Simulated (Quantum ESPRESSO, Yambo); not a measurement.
# Excitons of Bi (buckled honeycomb monolayer) on ever denser meshes, part 2 of 3

Aim: follow the lowest exciton of Bi (buckled honeycomb monolayer) as the mesh is refined.

Quantum ESPRESSO 7.5 and Yambo 5.3.0; PBE and many-body steps on it, plane waves. Known limits of the many-body steps: not at the basis limit; no spin-orbit coupling; bindings not settled in the k mesh.

So far. Step 4 (Screening and self-energy, 6×6×1 mesh, 180 bands …): The gap on the mesh goes from 0.57 eV to 1.03 eV, a correction of +0.46 eV. Step 5 (Excitons): The lowest state lies at 0.644 eV, 0.388 eV under the direct gap.

## 6. Levels from G0W0

This step: Bethe-Salpeter equation on PBE with G0W0 levels, plane waves, norm-conserving pseudopotentials.

Input file bse3.in:

```
optics
bss
bse
em1s
dipoles
rim_cut
rim_w
RandQpts= 3000000
RandGvec= 100 RL
CUTGeo= "slab z"
RandGvecW= 9 RL
Chimod= "HARTREE"
BSKmod= "SEX"
BSEmod= "resonant"
BSSmod= "d"
BSENGexx= 30 Ry
BSENGBlk= 6 Ry
% BSEQptR
 1 | 1 |
%
% BSEBands
 21 | 26 |
%
% BEnRange
 0 | 5 | eV
%
% BDmRange
 0.1 | 0.1 | eV
%
BEnSteps= 101
% BLongDir
 1 | 0 | 0 |
%
% BndsRnXs
 1 | 96 |
%
NGsBlkXs= 6 Ry
% LongDrXs
 1 | 1 | 0 |
%
KfnQPdb= "E < ./gw1/ndb.QP"
WRbsWF
```

Launch:

```bash
$ OMP_NUM_THREADS=1 mpirun -n 4 yambo -F bse3.in -J bse3,bse2_W -C bse3 > bse3.log
```

Log:

```text
 Yambo, version 5.3.0

 [02] CORE Variables Setup
 =========================

  [... cell, symmetries and grids as in the set-up ...]

  [02.05] Energies & Occupations
  ==============================

  [X] === General ===
  [X] Electronic Temperature                        :  0.000000  0.000000 [eV K]
  [X] Bosonic    Temperature                        :  0.000000  0.000000 [eV K]
  [X] Finite Temperature mode                       : no
  [X] El. density                                   :  0.19961E+24 [cm-3]
  [X] Fermi Level                                   :  0.550015 [eV]

  [X] === Gaps and Widths ===
  [X] Conduction Band Min                           :  0.570326 [eV]
  [X] Valence Band Max                              :  0.000000 [eV]
  [X] Filled Bands                                  :  23
  [X] Empty Bands                                   :   24  180
  [X] Direct Gap                                    :  0.570326 [eV]
  [X] Direct Gap localized at k                     :  1
  [X] Indirect Gap                                  :  0.570326 [eV]
  [X] Indirect Gap between kpts                     :  1  1
  [X] Last valence band width                       :  1.915096 [eV]
  [X] 1st conduction band width                     :  1.328704 [eV]

 [03] Transferred momenta grid and indexing
 ==========================================

 IBZ Q-points                                      :   7
 BZ  Q-points                                      :   36

 K/Q-points units:
 rlu = crystal or reduced units; cc = cartesian coordinates; iku = interal k-units

 Q [1]          [rlu]:  0.000000  0.000000  0.000000
 Q [2]          [rlu]:  0.60320E-17  0.16667       0.0000
 Q [3]          [rlu]:  0.12064E-16  0.33333       0.0000
[...]
[K+QP] Conduction Band Min                        :  1.032156 [eV]
  [K+QP] Valence Band Max                           : -0.347432E-4 [eV]
  [K+QP] Filled Bands                               :  23
  [K+QP] Empty Bands                                :   24  180
  [K+QP] Direct Gap                                 :  1.032191 [eV]
  [K+QP] Direct Gap localized at k                  :  1
  [K+QP] Indirect Gap                               :  1.032191 [eV]
  [K+QP] Indirect Gap between kpts                  :  1  1
  [K+QP] Last valence band width                    :  2.111514 [eV]
  [K+QP] 1st conduction band width                  :  1.319966 [eV]

  [coarse-grid] Minimum Bare Gap        [ev]:  0.570326
  [coarse-grid] Minimum Gap Correction  [ev]:  0.461864

  Eqp @ K [1]
  -153.2274 -153.2272  -91.3122  -91.3122  -91.3083  -91.3083  -91.2869  -91.2834
  -22.77571 -22.77571 -22.65061 -22.65061 -22.62650 -22.47983 -22.47983 -22.46340
   -22.3713     -22.3713     -12.4627     -8.60509    -0.911006      0.00000    -0.347432E-4   1.03216
[...]
Eqp @ K [2]
[...]
Eqp @ K [3]
[...]
Eqp @ K [4]
[...]
Eqp @ K [5]
[...]
Eqp @ K [6]
[...]
Eqp @ K [7]
[...]
8.13136   8.50226   8.50226   8.61013  10.62864  10.62864  10.93368  11.17863
   11.17863  11.83873  12.38947  12.43554  12.43554  15.18140  15.18140  15.65848

 [07] Dipoles
 ============

  [07.01] Setup: observables and procedures
  =========================================

  [WARNING] [r,Vnl^pseudo] included in position and velocity dipoles.

  [WARNING] In case H contains other non local terms, these are neglected

 [08] Static Dielectric Matrix
 =============================

    [09.01.05.03] Main kernel loop
    ==============================

    [09.01.05.04] Wave-Function Phases
    ==================================

    [BSE] WF phases found       :  75.39683 [o/o]

   [09.01.06] BSE solver(s) @q1
   ============================

   [09.01.07] Diago Solver @q1
   ===========================

 [12] Game Over & Game summary
```

Numbers from this step:

- transitions in the window: 324
- direct gap of the transition levels: 1.032 eV
- lowest state: 0.6444 eV
- first strong exciton (over a fiftieth of the strongest listed): 0.6444 eV
- binding of the lowest state below the direct gap: 0.3878 eV

The lowest state lies at 0.644 eV, 0.388 eV under the direct gap.

## 7. Triplet (no exchange term)

This step: Bethe-Salpeter equation on PBE with a scissors shift, plane waves, norm-conserving pseudopotentials.

bse4.in, as its differences from bse3.in of step 6:

```diff
@@ -15,3 +15,3 @@
 BSSmod= "d"
-BSENGexx= 30 Ry
+BSENGexx= 1 RL
 BSENGBlk= 6 Ry
@@ -40,3 +40,5 @@
 %
-KfnQPdb= "E < ./gw1/ndb.QP"
+% KfnQP_E
+ 0.462 | 1.0 | 1.0 |
+%
 WRbsWF
```

Launch:

```bash
$ OMP_NUM_THREADS=1 mpirun -n 4 yambo -F bse4.in -J bse4,bse2_W -C bse4 > bse4.log
```

Log:

```text
 Yambo, version 5.3.0

 [02] CORE Variables Setup
 =========================

  [... cell, symmetries and grids as in the set-up ...]

  [02.05] Energies & Occupations
  ==============================

  [X] === General ===
  [X] Electronic Temperature                        :  0.000000  0.000000 [eV K]
  [X] Bosonic    Temperature                        :  0.000000  0.000000 [eV K]
  [X] Finite Temperature mode                       : no
  [X] El. density                                   :  0.19961E+24 [cm-3]
  [X] Fermi Level                                   :  0.550015 [eV]

  [X] === Gaps and Widths ===
  [X] Conduction Band Min                           :  0.570326 [eV]
  [X] Valence Band Max                              :  0.000000 [eV]
  [X] Filled Bands                                  :  23
  [X] Empty Bands                                   :   24  180
  [X] Direct Gap                                    :  0.570326 [eV]
  [X] Direct Gap localized at k                     :  1
  [X] Indirect Gap                                  :  0.570326 [eV]
  [X] Indirect Gap between kpts                     :  1  1
  [X] Last valence band width                       :  1.915096 [eV]
  [X] 1st conduction band width                     :  1.328704 [eV]

 [03] Transferred momenta grid and indexing
 ==========================================

 IBZ Q-points                                      :   7
 BZ  Q-points                                      :   36

 K/Q-points units:
 rlu = crystal or reduced units; cc = cartesian coordinates; iku = interal k-units

 Q [1]          [rlu]:  0.000000  0.000000  0.000000
 Q [2]          [rlu]:  0.60320E-17  0.16667       0.0000
 Q [3]          [rlu]:  0.12064E-16  0.33333       0.0000
[...]
[K+QP] Conduction Band Min                        :  1.032326 [eV]
  [K+QP] Valence Band Max                           :  0.000000 [eV]
  [K+QP] Filled Bands                               :  23
  [K+QP] Empty Bands                                :   24  180
  [K+QP] Direct Gap                                 :  1.032326 [eV]
  [K+QP] Direct Gap localized at k                  :  1
  [K+QP] Indirect Gap                               :  1.032326 [eV]
  [K+QP] Indirect Gap between kpts                  :  1  1
  [K+QP] Last valence band width                    :  1.915096 [eV]
  [K+QP] 1st conduction band width                  :  1.328704 [eV]

  [coarse-grid] Minimum Bare Gap        [ev]:  0.570326
  [coarse-grid] Minimum Gap Correction  [ev]:  0.462000

  Eqp @ K [1]
  -153.0188 -153.0186  -91.1036  -91.1036  -91.0997  -91.0997  -91.0783  -91.0748
  -22.56711 -22.56711 -22.44202 -22.44202 -22.41791 -22.27124 -22.27124 -22.25481
   -22.1627     -22.1627     -12.2541     -8.39649    -0.702412    -0.146902E-7   0.00000      1.03233
[...]
Eqp @ K [2]
[...]
Eqp @ K [3]
[...]
Eqp @ K [4]
[...]
Eqp @ K [5]
[...]
Eqp @ K [6]
[...]
Eqp @ K [7]
[...]
8.03672   8.40761   8.40761   8.51549  10.53399  10.53399  10.83903  11.08398
   11.08398  11.74408  12.29483  12.34089  12.34089  15.08675  15.08675  15.56383

 [07] Dipoles
 ============

  [07.01] Setup: observables and procedures
  =========================================

  [WARNING] [r,Vnl^pseudo] included in position and velocity dipoles.

  [WARNING] In case H contains other non local terms, these are neglected

 [08] Static Dielectric Matrix
 =============================

    [09.01.05.03] Main kernel loop
    ==============================

    [09.01.05.04] Wave-Function Phases
    ==================================

    [BSE] WF phases found       :  75.39683 [o/o]

   [09.01.06] BSE solver(s) @q1
   ============================

   [09.01.07] Diago Solver @q1
   ===========================

 [12] Game Over & Game summary
```

The lowest triplet lies at 0.624 eV; without spin-orbit coupling triplets are dark, so no spectrum is read.

## 8. Beyond Tamm-Dancoff

bse5.in, as its differences from bse4.in of step 7:

```diff
@@ -13,5 +13,5 @@
 BSKmod= "SEX"
-BSEmod= "resonant"
+BSEmod= "coupling"
 BSSmod= "d"
-BSENGexx= 1 RL
+BSENGexx= 30 Ry
 BSENGBlk= 6 Ry
```

Launch:

```bash
$ OMP_NUM_THREADS=1 mpirun -n 4 yambo -F bse5.in -J bse5,bse2_W -C bse5 > bse5.log
```

Log:

```text
 Yambo, version 5.3.0

 [02] CORE Variables Setup
 =========================

  [... cell, symmetries and grids as in the set-up ...]

  [02.05] Energies & Occupations
  ==============================

  [X] === General ===
  [X] Electronic Temperature                        :  0.000000  0.000000 [eV K]
  [X] Bosonic    Temperature                        :  0.000000  0.000000 [eV K]
  [X] Finite Temperature mode                       : no
  [X] El. density                                   :  0.19961E+24 [cm-3]
[...]
=========================================

  [WARNING] [r,Vnl^pseudo] included in position and velocity dipoles.

  [WARNING] In case H contains other non local terms, these are neglected

 [08] Static Dielectric Matrix
 =============================

    [09.01.05.03] Main kernel loop
    ==============================

    [09.01.05.04] Wave-Function Phases
    ==================================

    [BSE] WF phases found       :  75.39683 [o/o]

   [09.01.06] BSE solver(s) @q1
   ============================

   [09.01.07] Diago Solver @q1
   ===========================

   [WARNING] Parallel non-herm diag not yet implemented. Switching to LK

 [12] Game Over & Game summary
```

Numbers from this step:

```yaml
transitions_in_the_window: 324
direct_gap_of_the_transition_levels: 1.032 eV
lowest_state: 0.6426 eV
first_strong_exciton_over_a_fiftieth_of_the_strongest_listed: 0.6426 eV
binding_of_the_lowest_state_below_the_direct_gap: 0.3897 eV
```

The lowest state lies at 0.643 eV, 0.390 eV under the direct gap.

The Im polarisability of the sheet has structure finer than the step of the table below, so its rows give means over 0.2 eV, whole bins alone (the curve runs from 0 to 5 eV). Peaks (eV: height): BSE 0.65: 149, 1.80: 56.3; no electron-hole interaction 1.05: 139, 2.25: 52.9.

Sheet polarisability (bohr); field along x; broadening 0.1 eV; transition window only. Limits: finite bands, cutoff and mesh; no spin-orbit coupling; exciton not shown settled in the k mesh. Table of Im polarisability of the sheet by photon energy; means over each step:

```csv
photon energy (eV),BSE,no electron-hole interaction
0.2,5.67,1.19
0.4,23.8,3.01
0.6,109,7.31
0.8,51.7,25.5
1.0,12.2,107
1.2,6.15,45.7
1.4,5.94,11.4
1.6,13.5,6.00
1.8,45.5,5.72
2.0,24.9,11.9
2.2,20.9,41.7
2.4,10.7,26.4
2.6,10.9,30.2
2.8,10.5,15.3
3.0,14.7,14.1
3.2,12.9,15.1
3.4,7.45,15.3
3.6,4.16,15.0
3.8,4.86,14.9
4.0,5.67,8.90
4.2,3.39,8.96
4.4,3.94,7.91
4.6,2.80,5.68
4.8,1.79,7.79
```

## 9. Finite momentum (q 2)

bse6.in, as its differences from bse5.in of step 8:

```diff
@@ -13,3 +13,3 @@
 BSKmod= "SEX"
-BSEmod= "coupling"
+BSEmod= "resonant"
 BSSmod= "d"
@@ -18,3 +18,3 @@
 % BSEQptR
- 1 | 1 |
+ 2 | 2 |
 %
@@ -24,3 +24,3 @@
 % BEnRange
- 0 | 5 | eV
+ 0 | 4 | eV
 %
@@ -29,3 +29,3 @@
 %
-BEnSteps= 101
+BEnSteps= 81
 % BLongDir
```

Launch:

```bash
$ OMP_NUM_THREADS=1 mpirun -n 4 yambo -F bse6.in -J bse6,bse2_W -C bse6 > bse6.log
```

Log:

```text
 Yambo, version 5.3.0

 [02] CORE Variables Setup
 =========================

  [... cell, symmetries and grids as in the set-up ...]

  [02.05] Energies & Occupations
  ==============================

  [X] === General ===
  [X] Electronic Temperature                        :  0.000000  0.000000 [eV K]
  [X] Bosonic    Temperature                        :  0.000000  0.000000 [eV K]
  [X] Finite Temperature mode                       : no
  [X] El. density                                   :  0.19961E+24 [cm-3]
[...]
[07] Dipoles
 ============

  [07.01] Setup: observables and procedures
  =========================================

  [WARNING] [r,Vnl^pseudo] included in position and velocity dipoles.

  [WARNING] In case H contains other non local terms, these are neglected

 [08] Static Dielectric Matrix
 =============================

    [09.01.05.03] Main kernel loop
    ==============================

    [09.01.05.04] Wave-Function Phases
    ==================================

    [BSE] WF phases found       :  75.39683 [o/o]

   [09.01.06] BSE solver(s) @q2
   ============================

   [09.01.07] Diago Solver @q2
   ===========================

 [12] Game Over & Game summary
```

Numbers from this step:

* transitions in the window: 324
* lowest state: 1.118 eV
* first strong exciton (over a fiftieth of the strongest listed): 1.802 eV

The lowest state lies at 1.118 eV.

## 10. Finite momentum (q 3)

bse7.in, as its differences from bse6.in of step 9:

```diff
@@ -18,3 +18,3 @@
 % BSEQptR
- 2 | 2 |
+ 3 | 3 |
 %
```

Launch:

```bash
$ OMP_NUM_THREADS=1 mpirun -n 4 yambo -F bse7.in -J bse7,bse2_W -C bse7 > bse7.log
```

Log:

```text
 Yambo, version 5.3.0

 [02] CORE Variables Setup
 =========================

  [... cell, symmetries and grids as in the set-up ...]

  [02.05] Energies & Occupations
  ==============================

  [X] === General ===
  [X] Electronic Temperature                        :  0.000000  0.000000 [eV K]
  [X] Bosonic    Temperature                        :  0.000000  0.000000 [eV K]
  [X] Finite Temperature mode                       : no
  [X] El. density                                   :  0.19961E+24 [cm-3]
[...]
[07] Dipoles
 ============

  [07.01] Setup: observables and procedures
  =========================================

  [WARNING] [r,Vnl^pseudo] included in position and velocity dipoles.

  [WARNING] In case H contains other non local terms, these are neglected

 [08] Static Dielectric Matrix
 =============================

    [09.01.05.03] Main kernel loop
    ==============================

    [09.01.05.04] Wave-Function Phases
    ==================================

    [BSE] WF phases found       :  75.39683 [o/o]

   [09.01.06] BSE solver(s) @q3
   ============================

   [09.01.07] Diago Solver @q3
   ===========================

 [12] Game Over & Game summary
```

This step gave:

| Property | Result |
| --- | --- |
| transitions in the window | 324 |
| lowest state | 1.099 eV |
| first strong exciton (over a fiftieth of the strongest listed) | 1.124 eV |

The lowest state lies at 1.099 eV.

## 11. RPA with local fields (no direct term)

Input file bse8.in:

```
optics
bss
bse
em1s
dipoles
rim_cut
rim_w
RandQpts= 3000000
RandGvec= 100 RL
CUTGeo= "slab z"
RandGvecW= 9 RL
Chimod= "HARTREE"
BSKmod= "HARTREE"
BSEmod= "resonant"
BSSmod= "h"
BSENGexx= 30 Ry
BSENGBlk= 6 Ry
% BSEQptR
 1 | 1 |
%
% BSEBands
 21 | 29 |
%
% BEnRange
 0 | 6 | eV
%
% BDmRange
 0.1 | 0.1 | eV
%
BEnSteps= 121
% BLongDir
 1 | 0 | 0 |
%
% BndsRnXs
 1 | 96 |
%
NGsBlkXs= 6 Ry
% LongDrXs
 1 | 1 | 0 |
%
% KfnQP_E
 0.462 | 1.0 | 1.0 |
%
BSHayTrs= -0.02
```

Launch:

```bash
$ OMP_NUM_THREADS=1 mpirun -n 4 yambo -F bse8.in -J bse8,bse2_W -C bse8 > bse8.log
```

Log:

```text
 Yambo, version 5.3.0

 [02] CORE Variables Setup
 =========================

  [... cell, symmetries and grids as in the set-up ...]

  [02.05] Energies & Occupations
  ==============================

  [X] === General ===
  [X] Electronic Temperature                        :  0.000000  0.000000 [eV K]
  [X] Bosonic    Temperature                        :  0.000000  0.000000 [eV K]
  [X] Finite Temperature mode                       : no
  [X] El. density                                   :  0.19961E+24 [cm-3]
[...]
q_min[ 1 ]:  0.16667      0.36100E-11   0.0000     [rlu]
     0.166667  0.083333  0.000000 [iku]
    q_min[ 2 ]:  0.37314E-11  0.16667       0.0000     [rlu]
    -0.68290E-12  0.16667       0.0000     [iku]
    G-vectors :  13

    [09.01.05.02] Main kernel loop
    ==============================

   [09.01.06] BSE solver(s) @q1
   ============================

   [09.01.07] Haydock Solver in the optics basis @q1 using the hermitian scheme
   ============================================================================

   Accuracy (requested)      : -0.020000 [o/o]
   Accuracy (reached)        :  0.018713 [o/o]
   Iterations                :   57

 [12] Game Over & Game summary
```

This step gave:

| Quantity | Value |
| --- | --- |
| transitions in the window | 648 |
| direct gap of the transition levels | 1.032 eV |

(Continued in part 3 of 3.)

[Paths, hosts, dates, memory and timing lines, banners, echoed tables and standing remarks are left out of the program output.]

[Logs are printed without paths, hosts, clocks, repeated set-up lines and the standing remarks that a program may print on its own settings, such as how far it seeks lower states.]

[Runs of the session that timed out or met a known fault of the program may be left out.]

[Hosts, paths, dates, database ids (printed as entryN), source tags and the programs' standing remarks are cut or masked in the printed files.]
